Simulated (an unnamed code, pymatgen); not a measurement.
## CdPbCl6: diffraction from a script

Aim: the powder lines of CdPbCl6, from the structure by a short script. The structure is made up (other elements in a known structure type) and was relaxed with DFT (PBEsol) in that symmetry; it need not be stable.

Library: pymatgen 2026.9.24; kinematic powder X-ray diffraction, neutral independent atoms without anomalous dispersion, Lorentz-polarisation factor of an unpolarised beam without monochromator.

## Run 1: Cu Kα1 X-rays, λ = 1.54056 Å

Contents of sample.cif:

```cif
data_sample
_cell_length_a 6.36768
_cell_length_b 6.36768
_cell_length_c 17.52419
_cell_angle_alpha 90.0000
_cell_angle_beta 90.0000
_cell_angle_gamma 120.0000
_space_group_name_H-M_alt 'R-3'
_space_group_IT_number 148
loop_
_space_group_symop_operation_xyz
  'x,y,z'
  '-x,-y,-z'
  '-y,x-y,z'
  'y,-x+y,-z'
  '-x+y,-x,z'
  'x-y,x,-z'
  'x+666667/1000000,y+333333/1000000,z+333333/1000000'
  '-x+666667/1000000,-y+333333/1000000,-z+333333/1000000'
  '-y+666667/1000000,x-y+333333/1000000,z+333333/1000000'
  'y+666667/1000000,-x+y+333333/1000000,-z+333333/1000000'
  '-x+y+666667/1000000,-x+333333/1000000,z+333333/1000000'
  'x-y+666667/1000000,x+333333/1000000,-z+333333/1000000'
  'x+333333/1000000,y+666667/1000000,z+666667/1000000'
  '-x+333333/1000000,-y+666667/1000000,-z+666667/1000000'
  '-y+333333/1000000,x-y+666667/1000000,z+666667/1000000'
  'y+333333/1000000,-x+y+666667/1000000,-z+666667/1000000'
  '-x+y+333333/1000000,-x+666667/1000000,z+666667/1000000'
  'x-y+333333/1000000,x+666667/1000000,-z+666667/1000000'
loop_
_atom_site_label
_atom_site_type_symbol
_atom_site_fract_x
_atom_site_fract_y
_atom_site_fract_z
_atom_site_occupancy
  Pb1 Pb 0.000000 0.000000 0.000000 1
  Cd1 Cd 0.333333 0.666667 0.166667 1
  Cl1 Cl 0.99176 0.66504 0.083333 1
```

Contents of run.py:

```python
from pymatgen.analysis.diffraction.xrd import XRDCalculator
from pymatgen.io.cif import CifParser

s = CifParser("sample.cif", occupancy_tolerance=1.01).parse_structures(primitive=False)[0]
print(s.composition.formula, "|", len(s), "sites | density %.3f g/cm^3" % s.density)
calc = XRDCalculator(wavelength="CuKa1", debye_waller_factors={"Pb": 0.88, "Cd": 1.04, "Cl": 1.31})
pat = calc.get_pattern(s, two_theta_range=(5, 50))
print("2theta      d       I   hkl x multiplicity")
for tt, d, i, hkls in zip(pat.x, pat.d_hkls, pat.y, pat.hkls):
    if i >= 2:
        print("%7.3f %7.4f %7.2f  " % (tt, d, i) + " ".join("(" + " ".join(map(str, h["hkl"])) + ")x%d" % h["multiplicity"] for h in hkls))
```

```console
$ python run.py
```

```text
Cd3 Pb3 Cl18 | 24 sites | density 4.309 g/cm^3
2theta      d       I   hkl x multiplicity
 15.155  5.8414    4.09  (0 0 0 3)x2
 16.841  5.2603   10.89  (1 0 -1 1)x12
 18.999  4.6672  100.00  (1 0 -1 2)x12
 25.953  3.4303   49.37  (1 0 -1 4)x12
 28.001  3.1838   16.96  (2 -1 -1 0)x6
 30.189  2.9580    2.29  (1 0 -1 5)x12
 31.988  2.7956   23.19  (2 -1 -1 3)x12
 34.059  2.6301   24.55  (2 0 -2 2)x12
 38.548  2.3336   15.70  (2 0 -2 4)x12
 41.942  2.1523   44.11  (2 -1 -1 6)x12
 44.465  2.0358   10.94  (1 0 -1 8)x12
 44.652  2.0277   21.37  (3 -1 -2 2)x24
 48.316  1.8822   16.32  (3 -1 -2 4)x24
 49.548  1.8382   19.35  (3 0 -3 0)x6
```

Run time: 1.4 s on 4 threads of Intel(R) Xeon(R) CPU @ 2.60GHz (Ice Lake) (shared host), peak memory 0.16 GiB.

14 lines are printed; the strongest is 012 at 19.00° (d = 4.667 Å).

## Run 2: X-rays of λ = 0.1173 Å

File POSCAR:

```
sample
1.0
    6.3676776000     0.0000000000     0.0000000000
   -3.1838388000     5.5145705600     0.0000000000
    0.0000000000     0.0000000000    17.5241875200
Pb Cd Cl
3 3 18
Direct
0.00000000 0.00000000 0.00000000
0.66666667 0.33333333 0.33333333
0.33333333 0.66666667 0.66666667
0.33333333 0.66666667 0.16666667
0.00000000 0.00000000 0.50000000
0.66666667 0.33333333 0.83333333
0.99176000 0.66504000 0.08333333
0.33496000 0.32671000 0.08333333
0.67329000 0.00824000 0.08333333
0.99338000 0.32509000 0.25000000
0.33171000 0.00662000 0.25000000
0.67491000 0.66829000 0.25000000
0.65842000 0.99838000 0.41666667
0.00162000 0.66005000 0.41666667
0.33995000 0.34158000 0.41666667
0.66005000 0.65842000 0.58333333
0.99838000 0.33995000 0.58333333
0.34158000 0.00162000 0.58333333
0.32509000 0.33171000 0.75000000
0.66829000 0.99338000 0.75000000
0.00662000 0.67491000 0.75000000
0.32671000 0.99176000 0.91666667
0.66504000 0.67329000 0.91666667
0.00824000 0.33496000 0.91666667
```

Contents of run.py:

```python
from pymatgen.analysis.diffraction.xrd import XRDCalculator
from pymatgen.core import Structure

s = Structure.from_file("POSCAR")
print(s.composition.formula, "|", len(s), "sites | density %.3f g/cm^3" % s.density)
calc = XRDCalculator(wavelength=0.1173)
pat = calc.get_pattern(s, two_theta_range=(0, 4))
print("two_theta,d_spacing,intensity,reflections")
for tt, d, i, hkls in zip(pat.x, pat.d_hkls, pat.y, pat.hkls):
    if i < 2:
        continue
    print(f"{tt:.3f},{d:.4f},{i:.2f}," + " ".join("(" + " ".join(map(str, h["hkl"])) + ")x%d" % h["multiplicity"] for h in hkls))
```

```console
$ python run.py
```

```text
Cd3 Pb3 Cl18 | 24 sites | density 4.309 g/cm^3
two_theta,d_spacing,intensity,reflections
1.151,5.8414,3.98,(0 0 0 3)x2
1.278,5.2603,10.70,(1 0 -1 1)x12
1.440,4.6672,100.00,(1 0 -1 2)x12
1.959,3.4303,52.04,(1 0 -1 4)x12
2.111,3.1838,18.03,(2 -1 -1 0)x6
2.272,2.9580,2.47,(1 0 -1 5)x12
2.404,2.7956,26.29,(2 -1 -1 3)x12
2.556,2.6301,28.00,(2 0 -2 2)x12
2.880,2.3336,18.81,(2 0 -2 4)x12
3.123,2.1523,55.64,(2 -1 -1 6)x12
3.248,2.0697,2.35,(3 -1 -2 1)x24
3.302,2.0358,14.11,(1 0 -1 8)x12
3.315,2.0277,27.63,(3 -1 -2 2)x24
3.571,1.8822,22.12,(3 -1 -2 4)x24
3.657,1.8382,27.21,(3 0 -3 0)x6
3.919,1.7151,8.26,(2 0 -2 8)x12
```

Run time: 1.7 s on 4 threads of Intel(R) Xeon(R) CPU @ 2.60GHz (Ice Lake), with other jobs on the host, peak memory 0.2 GiB.

16 lines are printed; the strongest is 012 at 1.44° (d = 4.667 Å).

**Reading.** The cell of run 1 is trigonal, R-3. All indices obey -h+k+l=3n, so the lattice is rhombohedrally centred (R). The space group sets no further condition on zones or rows. Absences alone leave R3, R-3, R32, R3m and R-3m; intensities must choose among them. pymatgen writes hexagonal indices with four numbers and prints one member of each family of equal d, which need not be the member that the centring allows; its multiplicities count absent members too.

[Logs are printed without paths, hosts, clocks, repeated set-up lines and the standing remarks that a program may print on its own settings, such as how far it seeks lower states.]

[A formula made up here can match a known compound.]
